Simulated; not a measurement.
**P on W(100): change of the work function**

Wanted: Δφ(θ) for P/W(100), starting from the hollow site.

Program: an electronic-structure code. Level of theory: plane-wave DFT, PBE, built-in PAW. Results are calculated unless marked as measured.

This is a report of a sequence of runs, with most program output left out.

### 1. Set-up

The cell holds 5 atoms: 5 W. Cell: a = 3.160 Å, b = 3.160 Å, c = 24.320 Å, α = 90.0°, β = 90.0°, γ = 90.0°. Vacuum lies along c.

### 2. The clean slab

The bare slab comes first, as the zero from which every change is counted. The two lowest layers are held at bulk places and the upper ones relax. The dipole correction removes the false field that a one-sided slab makes across the periodic vacuum, so each face gets a flat vacuum level of its own.

File input.yaml:

```yaml
crystal:
  lattice:
    - [3.16, 0.0, 0.0]
    - [0.0, 3.16, 0.0]
    - [0.0, 0.0, 24.32]
  atoms:
    - { symbol: W, position: [0.0, 0.0, 0.3700657895] }
    - { symbol: W, position: [0.5, 0.5, 0.4350328947] }
    - { symbol: W, position: [0.0, 0.0, 0.5] }
    - { symbol: W, position: [0.5, 0.5, 0.5649671053] }
    - { symbol: W, position: [0.0, 0.0, 0.6299342105] }
kpoints:
  mp_grid: { grid: [12, 12, 1] }
hamiltonian:
  xc: pbe
scf:
  occupations: { method: fermi_dirac, width: 0.1 }
  convergence: { dr2_threshold: 1.0e-08 }
efield:
  axis: 3
  dipole_correction: true
  ramp_position: 0.97
  ramp_width: 0.06
relax:
  f_tol: 0.02
  max_steps: 60
  constraints: [{ sites: [0, 1] }]
output:
  write_potential: true
  write_density: true
  volumetric_format: npy
```

Run with:

```
$ dft run input.yaml --threads 4 --pin off --max-ram 16384MiB --backend cpu --events-out ev --progress --plain --runs-dir out
```

Run time: 29 s. Hardware: 4 threads of Arm Neoverse V1, shared host; peak memory 0.63 GiB.

Step by step:

```tsv
step	energy less that of the first step (eV)	largest force component (eV/Å)
1	0.0000	1.5923
2	0.2389	2.9711
3	-0.1112	0.2016
4	-0.1130	0.0101
```

Relaxation step 2 was tried and not accepted.

Forces are held to the 8 operations that the run works with; a distortion that breaks them can't arise in this run.

The atoms that moved most (Å):

```tsv
atom	dx	dy	dz	length
W5	0.000	0.000	-0.086	0.086
W4	0.000	0.000	0.064	0.064
```

Final coordinates:

```xyz
5
Lattice="3.1600 0.0000 0.0000 0.0000 3.1600 0.0000 0.0000 0.0000 24.3200" Properties=species:S:1:pos:R:3
W     0.0000    0.0000    9.0000
W     1.5800    1.5800   10.5800
W     0.0000    0.0000   12.1592
W     1.5800    1.5800   13.8038
W     0.0000    0.0000   15.2342
```

Numbers from this step:

```
energy at zero smearing        : -51918.9390 eV
work function, upper face      : 4.140 eV
work function, lower face      : 4.251 eV
dipole along the normal        : 0.006111 e·Å
step between the vacuum levels : -0.1107 eV
```

Running mean over 1.58 Å of the planar mean; the ramp of the sawtooth is left out. Table of electron's electrostatic potential energy less the Fermi level by z:

z (Å), electron's electrostatic potential energy less the Fermi level (eV) and a bar from the least value:
```
      3.0        4.3 ##############################
      3.5        4.3 ##############################
      4.0        4.3 ##############################
      4.5        4.2 ##############################
      5.0        4.2 ##############################
      5.5        4.2 ##############################
      6.0        4.2 ##############################
      6.5        4.0 ##############################
      7.0        3.4 #############################
      7.5        1.7 ##########################
      8.0       -2.6 ###################
      8.5       -8.0 ##########
      9.0      -11.3 ####
      9.5      -12.2 ###
     10.0      -12.4 ###
     10.5      -12.5 ##
     11.0      -12.6 ##
     11.5      -12.7 ##
     12.0      -12.6 ##
     12.5      -12.2 ###
     13.0      -12.0 ###
     13.5      -12.4 ##
     14.0      -13.4 #
     14.5      -13.9 
     15.0      -13.0 #
     15.5      -10.2 ######
     16.0       -5.2 ##############
     16.5        0.0 #######################
     17.0        2.8 ############################
     17.5        3.7 #############################
     18.0        4.0 ##############################
     18.5        4.1 ##############################
     19.0        4.1 ##############################
     19.5        4.1 ##############################
     20.0        4.1 ##############################
     20.5        4.1 ##############################
     21.0        4.1 ##############################
```

The relaxation took 4 steps and lowered the energy by 0.11 eV; the largest force on the free atoms ends at 0.010 eV/Å.

The work function of the upper face is 4.14 eV.

### 3. The covered slab, k-mesh 4×4×1, coverage 0.111 ML

System of this step: PW45 (P/W(100)). The cell holds 46 atoms: 45 W and 1 P. Cell: a = 9.480 Å, b = 9.480 Å, c = 25.872 Å, α = 90.0°, β = 90.0°, γ = 90.0°. Vacuum lies along c.

The clean slab as it ended is repeated in the plane and the adsorbate is set on one face; the cell's size fixes the coverage, and the k-mesh shrinks with it to keep the sampling density about even. Adsorbate and upper layers relax, since the dipole depends on the height.

File input.yaml:

```yaml
crystal:
  lattice:
    - [9.48, 0.0, 0.0]
    - [0.0, 9.48, 0.0]
    - [0.0, 0.0, 25.8724915487]
  atoms:
    - { symbol: W, position: [0.0, 0.0, 0.3478598102] }
    - { symbol: W, position: [0.1666666667, 0.1666666667, 0.4089285324] }
    - { symbol: W, position: [0.0, 0.0, 0.4699651189] }
    - { symbol: W, position: [0.1666666667, 0.1666666667, 0.5335313726] }
    - { symbol: W, position: [0.0, 0.0, 0.5888186799] }
    - { symbol: W, position: [0.0, 0.3333333333, 0.3478598102] }
    - { symbol: W, position: [0.1666666667, 0.5, 0.4089285324] }
    - { symbol: W, position: [0.0, 0.3333333333, 0.4699651189] }
[... 34 atom lines left out ...]
    - { symbol: W, position: [0.6666666667, 0.6666666667, 0.4699651189] }
    - { symbol: W, position: [0.8333333333, 0.8333333333, 0.5335313726] }
    - { symbol: W, position: [0.6666666667, 0.6666666667, 0.5888186799] }
    - { symbol: P, position: [0.1666666667, 0.1666666667, 0.6521401898] }
kpoints:
  mp_grid: { grid: [4, 4, 1] }
hamiltonian:
  xc: pbe
scf:
  occupations: { method: fermi_dirac, width: 0.1 }
  convergence: { dr2_threshold: 1.0e-08 }
efield:
  axis: 3
  dipole_correction: true
  ramp_position: 0.97
  ramp_width: 0.06
relax:
  f_tol: 0.02
  max_steps: 60
  constraints:
    - { sites: [0, 1, 5, 6, 10, 11, 15, 16, 20, 21, 25, 26, 30, 31, 35, 36, 40, 41] }
output:
  write_potential: true
  write_density: true
  volumetric_format: npy
```

Run time: 42 min. Hardware: 4 threads; peak memory 12 GiB; 2.8 h of CPU time.

The steps of the relaxation:

```tsv
step	energy less that of the first step (eV)	largest force component (eV/Å)
1	0.0000	2.9145
2	-0.7150	1.6509
3	-0.9369	0.2884
4	-1.0052	0.2648
5	-1.0536	0.5987
6	-1.1092	0.4265
7	-1.1751	0.3853
8	-1.1659	0.2435
9	-1.2018	0.1090
10	-1.2028	0.0191
```

Relaxation step 8 was tried and not accepted.

Forces are held to the 8 operations that the run works with; a distortion that breaks them can't arise in this run.

The atoms that moved most (Å):

```tsv
atom	dx	dy	dz	length
P46	0.000	0.000	-0.494	0.494
W30	0.310	0.000	0.047	0.314
W40	0.000	0.310	0.047	0.314
W15	-0.310	0.000	0.047	0.314
W35	0.000	-0.310	0.047	0.314
W45	0.000	0.000	0.128	0.128
W44	0.002	0.002	-0.071	0.071
W29	-0.002	0.002	-0.071	0.071
```

Numbers from this step:

```yaml
energy_at_zero_smearing: -468030.1630 eV
work_function_upper_face: 4.287 eV
work_function_lower_face: 4.247 eV
dipole_along_the_normal: -0.01981 e·Å
step_between_the_vacuum_levels: 0.03989 eV
```

Running mean over 1.58 Å of the planar mean; the ramp of the sawtooth is left out. The electron's electrostatic potential energy less the Fermi level by z:

```tsv
z (Å)	electron's electrostatic potential energy less the Fermi level (eV)
4	4.25
5	4.24
6	4.15
7	3.40
8	-2.57
9	-11.3
10	-12.3
11	-12.6
12	-12.6
13	-12.2
14	-12.9
15	-12.8
16	-6.68
17	1.96
18	4.05
19	4.27
20	4.28
21	4.29
22	4.29
```

The relaxation took 10 steps and lowered the energy by 1.2 eV; the largest force on the free atoms ends at 0.019 eV/Å.

The covered face has 4.29 eV, +0.15 eV against the clean one; the bare back face has moved by -0.00 eV, a measure of how thin the slab is.

### 4. Adsorbate added, k-mesh 6×6×1, coverage 0.25 ML

System of this step: PW20 (P/W(100)). The cell holds 21 atoms: 20 W and 1 P. Cell: a = 6.320 Å, b = 6.320 Å, c = 25.872 Å, α = 90.0°, β = 90.0°, γ = 90.0°. Vacuum lies along c.

Another coverage, to see how the dipoles act on each other as their distance changes.

File input.yaml:

```yaml
crystal:
  lattice:
    - [6.32, 0.0, 0.0]
    - [0.0, 6.32, 0.0]
    - [0.0, 0.0, 25.8724915487]
  atoms:
    - { symbol: W, position: [0.0, 0.0, 0.3478598102] }
    - { symbol: W, position: [0.25, 0.25, 0.4089285324] }
    - { symbol: W, position: [0.0, 0.0, 0.4699651189] }
    - { symbol: W, position: [0.25, 0.25, 0.5335313726] }
    - { symbol: W, position: [0.0, 0.0, 0.5888186799] }
    - { symbol: W, position: [0.0, 0.5, 0.3478598102] }
    - { symbol: W, position: [0.25, 0.75, 0.4089285324] }
    - { symbol: W, position: [0.0, 0.5, 0.4699651189] }
    - { symbol: W, position: [0.25, 0.75, 0.5335313726] }
    - { symbol: W, position: [0.0, 0.5, 0.5888186799] }
    - { symbol: W, position: [0.5, 0.0, 0.3478598102] }
    - { symbol: W, position: [0.75, 0.25, 0.4089285324] }
    - { symbol: W, position: [0.5, 0.0, 0.4699651189] }
    - { symbol: W, position: [0.75, 0.25, 0.5335313726] }
    - { symbol: W, position: [0.5, 0.0, 0.5888186799] }
    - { symbol: W, position: [0.5, 0.5, 0.3478598102] }
    - { symbol: W, position: [0.75, 0.75, 0.4089285324] }
    - { symbol: W, position: [0.5, 0.5, 0.4699651189] }
    - { symbol: W, position: [0.75, 0.75, 0.5335313726] }
    - { symbol: W, position: [0.5, 0.5, 0.5888186799] }
    - { symbol: P, position: [0.25, 0.25, 0.6521401898] }
kpoints:
  mp_grid: { grid: [6, 6, 1] }
hamiltonian:
  xc: pbe
scf:
  occupations: { method: fermi_dirac, width: 0.1 }
  convergence: { dr2_threshold: 1.0e-08 }
efield:
  axis: 3
  dipole_correction: true
  ramp_position: 0.97
  ramp_width: 0.06
relax:
  f_tol: 0.02
  max_steps: 60
  constraints: [{ sites: [0, 1, 5, 6, 10, 11, 15, 16] }]
output:
  dos: { projected: true, e_range: [-8, 4] }
  write_potential: true
  write_density: true
  volumetric_format: npy
  elf: true
```

Run time: 7.4 min. Hardware: 4 threads; peak memory 4.2 GiB.

Step by step:

```tsv
step	energy less that of the first step (eV)	largest force component (eV/Å)
1	0.0000	3.1530
2	-0.6958	2.1035
3	-1.0139	0.7765
4	-1.1012	0.4423
5	-1.1174	0.1207
6	-1.1225	0.0635
7	-1.1231	0.0094
```

Forces are held to the 8 operations that the run works with; a distortion that breaks them can't arise in this run.

The atoms that moved most (Å):

```tsv
atom	dx	dy	dz	length
P21	0.000	0.000	-0.549	0.549
W5	-0.042	-0.042	0.059	0.084
W15	0.042	-0.042	0.059	0.084
W10	-0.042	0.042	0.059	0.084
W20	0.042	0.042	0.059	0.084
W19	0.000	0.000	-0.052	0.052
W4	0.000	0.000	-0.048	0.048
W3	-0.004	-0.004	0.012	0.013
```

Final coordinates:

```
W P
1.0
     6.32000    0.00000    0.00000
     0.00000    6.32000    0.00000
     0.00000    0.00000   25.87249
W P
20 1
Cartesian
  0.0000 0.0000 9.0000
  1.5800 1.5800 10.5800
  -0.0036 -0.0036 12.1715
  1.5800 1.5800 13.7554
  -0.0425 -0.0425 15.2936
  0.0000 3.1600 9.0000
  1.5800 4.7400 10.5800
  -0.0036 3.1636 12.1715
  1.5800 4.7400 13.7991
  -0.0425 3.2025 15.2936
  3.1600 0.0000 9.0000
  4.7400 1.5800 10.5800
  3.1636 -0.0036 12.1715
  4.7400 1.5800 13.7991
  3.2025 -0.0425 15.2936
  3.1600 3.1600 9.0000
  4.7400 4.7400 10.5800
  3.1636 3.1636 12.1715
  4.7400 4.7400 13.7518
  3.2025 3.2025 15.2936
  1.5800 1.5800 16.3234
```

Numbers from this step:

```yaml
energy_at_zero_smearing: -208435.3718 eV
work_function_upper_face: 4.328 eV
work_function_lower_face: 4.243 eV
dipole_along_the_normal: -0.01885 e·Å
step_between_the_vacuum_levels: 0.08541 eV
```

The density of states has structure finer than the step of the table below, so its rows give means over 0.25 eV, whole bins alone (the curve runs from -8 to 1.98 eV). Peaks (eV: height): -4.000: 36.6, -3.190: 41.6, -3.070: 51.8, -2.770: 37.6, -2.680: 43.2, -2.260: 35.1, -0.540: 38.4.

Table of density of states by energy, zero at the Fermi level; means over each step:

energy (eV), density of states (states/eV a cell) and a bar:
```
    -7.75        1.5 
    -7.50        1.3 
    -7.25        1.4 
    -7.00        1.7 
    -6.75        4.2 ###
    -6.50        3.0 #
    -6.25        4.6 ###
    -6.00        9.3 #######
    -5.75        6.3 ####
    -5.50       14.2 ###########
    -5.25       15.3 ############
    -5.00       17.4 ##############
    -4.75       14.2 ###########
    -4.50       11.0 ########
    -4.25       16.8 ##############
    -4.00       27.5 #######################
    -3.75       14.7 ############
    -3.50       11.9 #########
    -3.25       20.6 #################
    -3.00       35.6 ##############################
    -2.75       30.4 #########################
    -2.50       23.3 ###################
    -2.25       27.8 #######################
    -2.00       23.0 ###################
    -1.75       26.5 ######################
    -1.50       20.2 #################
    -1.25       18.2 ###############
    -1.00       13.1 ##########
    -0.75       16.0 #############
    -0.50       26.6 ######################
    -0.25       17.4 ##############
     0.00       19.3 ################
     0.25       17.5 ##############
     0.50       14.3 ###########
     0.75       19.4 ################
     1.00       19.7 ################
     1.25       26.1 ######################
     1.50       25.7 #####################
     1.75       27.9 #######################
```

Projected DOS per atom over height of the atomic layer and energy from the Fermi level. Layers: W4 W4 W4 W4 W4 P from below.

Ten even steps from '0' (0.02 states/eV) to '9' (2.05 states/eV), each cell a mean:
```
765561
845460
524261
613141
912150
931281
421241
544441
656452
656553
576764
265754
243322
665433
134312
135436
133324
012211
010100
000000
000000
000000
```
Columns: height of the atomic layer (Å) from 9 to 16.3 (not evenly spaced); rows upwards: energy from the Fermi level (eV) from -7.96 to 1.95.

ELF in the ca plane at fractional y = 0.250, with atoms of W and P within 0.2 Å of it. It is the smooth field of the valence electrons, not physical close to the nuclei.

Values, 9 rows by 16 columns, each cell a mean:
```
0.38 0.45 0.29 0.32 0.46 0.34 0.27 0.42 0.34 0.20 0.04 0.00 0.00 0.00 0.00 0.00
0.33 0.35 0.49 0.46 0.35 0.44 0.51 0.32 0.29 0.11 0.02 0.00 0.00 0.00 0.00 0.00
0.33 0.31 0.48 0.46 0.31 0.44 0.48 0.29 0.29 0.10 0.02 0.00 0.00 0.00 0.00 0.00
0.37 0.45 0.30 0.32 0.45 0.33 0.29 0.41 0.33 0.17 0.03 0.00 0.00 0.00 0.00 0.00
0.39 0.44 0.35 0.39 0.44 0.41 0.33 0.38 0.51 0.48 0.13 0.01 0.00 0.00 0.00 0.00
0.35 0.42 0.38 0.36 0.44 0.36 0.38 0.44 0.69 0.80 0.36 0.03 0.00 0.00 0.00 0.00
0.32 0.29 0.44 0.44 0.28 0.44 0.44 0.43 0.16 0.72 0.49 0.04 0.00 0.00 0.00 0.00
0.34 0.39 0.45 0.42 0.41 0.41 0.46 0.45 0.59 0.81 0.40 0.03 0.00 0.00 0.00 0.00
0.39 0.44 0.32 0.36 0.45 0.38 0.30 0.39 0.59 0.58 0.18 0.01 0.00 0.00 0.00 0.00
```
Columns run along c (16.0 Å, from fractional 0.30 to 0.92 of the cell), rows up along a (6.3 Å). Atoms in or near the plane, at fractional coordinates: W at (0.41, 0.25), W at (0.53, 0.25), W at (0.41, 0.75), W at (0.53, 0.75), P at (0.63, 0.25).

Valence density in the ca plane at fractional y = 0.250, with atoms of W and P within 0.2 Å of it. It is the smooth field of the valence electrons, not physical close to the nuclei.

Values in e/Å³, 9 rows by 16 columns, each cell a mean:
```
0.1 0.3 0.5 0.4 0.3 0.4 0.5 0.3 0.1 0.0 0.0 0.0 0.0 0.0 0.0 0.0
0.1 0.3 2.9 2.4 0.3 2.1 3.3 0.3 0.1 0.0 0.0 0.0 0.0 0.0 0.0 0.0
0.1 0.3 3.4 2.9 0.3 2.5 3.8 0.3 0.1 0.0 0.0 0.0 0.0 0.0 0.0 0.0
0.1 0.3 0.7 0.6 0.3 0.6 0.8 0.3 0.1 0.0 0.0 0.0 0.0 0.0 0.0 0.0
0.1 0.3 0.3 0.3 0.3 0.3 0.3 0.3 0.2 0.1 0.0 0.0 0.0 0.0 0.0 0.0
0.1 0.2 1.4 1.2 0.3 1.1 1.5 0.4 0.6 0.3 0.0 0.0 0.0 0.0 0.0 0.0
0.1 0.3 3.7 3.2 0.3 3.0 3.9 0.5 0.4 0.4 0.0 0.0 0.0 0.0 0.0 0.0
0.1 0.2 2.1 1.7 0.3 1.6 2.2 0.4 0.6 0.4 0.0 0.0 0.0 0.0 0.0 0.0
0.1 0.3 0.3 0.3 0.3 0.3 0.3 0.3 0.3 0.1 0.0 0.0 0.0 0.0 0.0 0.0
```
Columns run along c (16.0 Å, from fractional 0.30 to 0.92 of the cell), rows up along a (6.3 Å). Atoms in or near the plane, at fractional coordinates: W at (0.41, 0.25), W at (0.53, 0.25), W at (0.41, 0.75), W at (0.53, 0.75), P at (0.63, 0.25).

Electrostatic potential energy in the ca plane at fractional y = 0.250, with atoms of W and P within 0.2 Å of it. With pseudopotentials it is smooth inside the atoms' cores, unlike the true potential.

Values in eV, 9 rows by 16 columns, each cell a mean:
```
  7   5  -3  -2   5   0  -4   5   7   8   9   9   9   9   9   9
  8   4 -39 -33   3 -27 -43   2   8   9   9   9   9   9   9   9
  9   3 -45 -38   3 -33 -49   1   9   9   9   9   9   9   9   9
  7   5  -9  -7   5  -5 -11   5   7   8   9   9   9   9   9   9
  6   5   4   4   5   4   3   5   5   8   8   9   9   9   9   9
  8   5 -20 -16   4 -14 -22   2 -16  -1   8   9   9   9   9   9
  9   3 -48 -42   2 -39 -51  -6 -54 -21   8   9   9   9   9   9
  8   4 -29 -23   4 -21 -31   0 -27  -6   8   9   9   9   9   9
  6   5   2   2   5   3   2   5   4   7   8   9   9   9   9   9
```
Columns run along c (16.0 Å, from fractional 0.30 to 0.92 of the cell; values clipped at the 3rd and 97th percentile), rows up along a (6.3 Å). Atoms in or near the plane, at fractional coordinates: W at (0.41, 0.25), W at (0.53, 0.25), W at (0.41, 0.75), W at (0.53, 0.75), P at (0.63, 0.25).

The relaxation took 7 steps and lowered the energy by 1.1 eV; the largest force on the free atoms ends at 0.0094 eV/Å.

By hand: a sheet of dipoles makes a step −p/(ε₀A) in the electron's potential. With e/ε₀ = 180.95 V·Å, p = -0.01885 e·Å and A = 39.94 Å², that is −180.95 × (-0.01885) / 39.94 = +0.085 eV, and the two vacuum levels of the run differ by +0.085 eV.

The covered face has 4.33 eV, +0.19 eV against the clean one; the bare back face has moved by -0.01 eV, a measure of how thin the slab is.

[end of part 1 of 2]

[Logs are printed without paths, hosts, clocks, repeated set-up lines and the standing remarks that a program may print on its own settings, such as how far it seeks lower states.]

[Hosts, paths, dates, database ids (printed as entryN), source tags and the programs' standing remarks are cut or masked in the printed files.]

[Maps of the electrostatic potential energy from the program leave out the sawtooth potential of an applied field or a dipole correction, so their vacuum need not be flat; planar profiles and work functions include it.]

[The density of states shown here was stored with 400 of the rows of the run's finer table, so its peaks can read low, often by over a quarter, or be missed, and its means over a window can be off by a tenth or more.]
